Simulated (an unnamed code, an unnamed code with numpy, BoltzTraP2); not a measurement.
# Strain and the band edges of Ba2SeO (invented, CuAu-ordered zincblende type), part 2 of 2

What does a small strain do to the gap and valleys of Ba2SeO (invented, CuAu-ordered zincblende type)? The cell was relaxed beforehand at this level; its volume lies 17.1 % under that of the starting entry.

unnamed code; DFT PBE, scalar-relativistic, plane waves, PAW.

So far. Step 5 (Strained cell: uniform, -0.5 %): The pressure is 0.52 GPa.

### 9. Strained cell: along z, -0.5 %

The same strain reversed: the difference of the two runs gives the linear term.

The cell differs from the one that the last finished run ended in (c 6.524 → 6.459 Å).

input.yaml

```yaml
crystal:
  lattice:
    - [4.6786248088, 0.0, 0.0]
    - [0.0, 4.6786248088, 0.0]
    - [0.0, 0.0, 6.458620012]
  atoms:
    - { symbol: O, position: [0.0, 0.0, 0.0] }
    - { symbol: Se, position: [0.5, 0.5, 0.5] }
    - { symbol: Ba, position: [0.0, 0.5, 0.1868925938] }
    - { symbol: Ba, position: [0.5, 0.0, 0.8131074062] }
kpoints:
  mp_grid: { grid: [6, 6, 4] }
hamiltonian:
  xc: pbe
scf:
  occupations: { method: gaussian, width: 0.01 }
  n_extra_bands: 8
output:
  forces: true
  stress: true
  eigenvalues: true
  eigenstates: { kpoints: [[0.0, 0.0, 0.0], [0.0, 0.0, 0.0]] }
  write_potential: true
  volumetric_format: npy
relax:
  adjacent_minimum: "off"
  f_tol: 0.002
  max_steps: 30
```

On the command line:

```sh
$ dft run input.yaml --threads 2 --pin off --max-ram 5120MiB --backend cpu --events-out ev --progress --plain --runs-dir out
```

Numbers of over 12 decimals in the logs are rounded to 6 here.

Log:

```text
[...]
Crystal: 4 atoms, lattice volume = 141.376 Å³
Basis set: ecut = 420 eV, 2757 PW (Γ), exchange–correlation on 64×64×90 points (8 copies of the dense FFT grid, shifted against one another)
Bands: 29, of which v1, the nominal top of the filled ones, is band 21 counted from 1 (20 counted from 0)
Symmetry: 8 space group operations
[...]
k-point 29: bands = [... 17 lower, 4.3845, 4.3845, 4.6044, 4.8988, 8.1471, 8.6354, 8.6354, 8.7168, ... 4 higher]
--- Relaxed structure (4 steps of the walk, 3 accepted, 0 SCFs on fresh bases) ---
  F+E_penalty+E_count = -17941.47253723 eV   max|allowed force component| = 3.961e-5 eV/Å
  atoms:
    - { symbol: O, position: [0, 0.0, 0] }
    - { symbol: Se, position: [0.500000, 0.500000, 0.5] }
    - { symbol: Ba, position: [0, 0.500000, 0.186283] }
    - { symbol: Ba, position: [0.500000, 0.0, 0.813717] }
[key lines of the parts left out:]
SCF converged after 4 iterations
Free energy (F): -17941.472537 eV
Fermi energy:    5.921049 eV
P = ⅓ Tr σ = 0.1589 GPa (1.589 kbar)
```

Elapsed: 18 s, on 2 threads of Intel Xeon Platinum 8488C (Sapphire Rapids), shared host; peak memory 0.5 GiB.

From the run's Fermi level; bands 1 to 21 are filled. Levels at the listed points:

```
k1  k2  k3  band 19 (eV)  band 20 (eV)  band 21 (eV)  band 22 (eV)  band 23 (eV)  band 24 (eV)
 0   0   0        -1.815       -0.9281       -0.9281        0.9281         2.334         3.252
 0   0   0        -1.815       -0.9281       -0.9281        0.9281         2.334         3.252
```

### 10. Deformation potentials

Levels of different cells share no zero. Differences between bands need none; single edges are taken against the potential at the nuclei and a deep semicore band.

This step: DFT PBE, scalar-relativistic, plane waves, PAW (unnamed code with numpy post-processing).

Numbers from this step:

| Quantity | Value |
| --- | --- |
| modulus for uniform scaling (Voigt) | 33.8 GPa |
| conduction volume potential | -1.554 eV, from the deepest semicore band |
| valence volume potential | -0.434 eV, from the deepest semicore band |
| longitudinal constants | 47.4, 47.4, 30.8 GPa, along x, y and z of the run's Cartesian frame, ions relaxed |
| effective acoustic potentials | 2.4, 0.75 eV, electrons and holes, as the scattering model takes them: the volume part, with a shear part where a uniaxial potential or b and d were obtained; below cubic symmetry the r.m.s. over the strain directions that were run, each counted once |
| bulk modulus | 30.1 GPa |
| volume deformation potential of the gap | -1.12 eV, dE_gap/dlnV |
| pressure coefficient of the gap | 129.7 meV/GPa |

Central differences at +-0.005; hydro per unit volume strain; mean over a degenerate set; potential at the nuclei: smooth potential under a Gaussian of 0.2 Å, mean over atoms; neither reference gives absolute potentials. Deformation, by row:

```
strain        band  point  kx (Å⁻¹)  ky (Å⁻¹)  kz (Å⁻¹)  dE/d(strain), from the electrostatic potential at the nuclei (eV)  the same from the deepest semicore band (eV)  lowest branch less the mean (eV)  highest branch less the mean (eV)
 hydro  conduction      Γ         0         0         0                                                              0.149                                        -1.554                                 -                                  -
 hydro     valence      Γ         0         0         0                                                               1.27                                        -0.434                                 0                                  0
    xx  conduction      Γ         0         0         0                                                              0.544                                        -0.672                                 -                                  -
    xx     valence      Γ         0         0         0                                                              0.881                                        -0.335                            -0.807                              0.807
    zz  conduction      Γ         0         0         0                                                             -0.666                                        -3.331                                 -                                  -
    zz     valence      Γ         0         0         0                                                              2.064                                        -0.601                                 0                                  0
```

One per cent more volume, by uniform scaling, moves the gap of 1.84 eV by -11 meV.

### 11. What came out

```
modulus for uniform scaling (Voigt)     : 33.8 GPa
conduction volume potential             : -1.554 eV, from the deepest semicore band
valence volume potential                : -0.434 eV, from the deepest semicore band
longitudinal constants                  : 47.4, 47.4, 30.8 GPa, along x, y and z of the run's Cartesian frame, ions relaxed
effective acoustic potentials           : 2.4, 0.75 eV, electrons and holes, as the scattering model takes them: the volume part, with a shear part where a uniaxial potential or b and d were obtained; below cubic symmetry the r.m.s. over the strain directions that were run, each counted once
bulk modulus                            : 30.1 GPa
volume deformation potential of the gap : -1.12 eV, dE_gap/dlnV
pressure coefficient of the gap         : 129.7 meV/GPa
```

In words: The gap changes by -1.12 eV per unit of uniform volume strain, and by 130 meV per GPa of hydrostatic pressure. Uniform shrinking of the cell opens the gap. Pressure strains the axes unevenly, so the pressure coefficient follows from the strain along each axis and is not the volume potential over the bulk modulus. Differences between bands need no reference. Shifts of a single edge depend on the reference, and neither one used here is absolute. Spin–orbit coupling is left out, which can shift and split bands of the heavier elements. The structure was built on a prototype and is not known to exist; its stability against other structures was not tested. Heavy hole masses rest on level differences of a few meV, which the changing plane-wave count disturbs at this cutoff; they can be off by a quarter. Below cubic symmetry pressure strains the axes unequally, so the pressure coefficient is built from the potentials along the axes and differs from −a/B.

[Launcher and loader lines and one remark on files are left out of these logs.]

[Logs are printed without paths, hosts, clocks, repeated set-up lines and the standing remarks that a program may print on its own settings, such as how far it seeks lower states.]

[Hosts, paths, dates, database ids (printed as entryN), source tags and the programs' standing remarks are cut or masked in the printed files.]
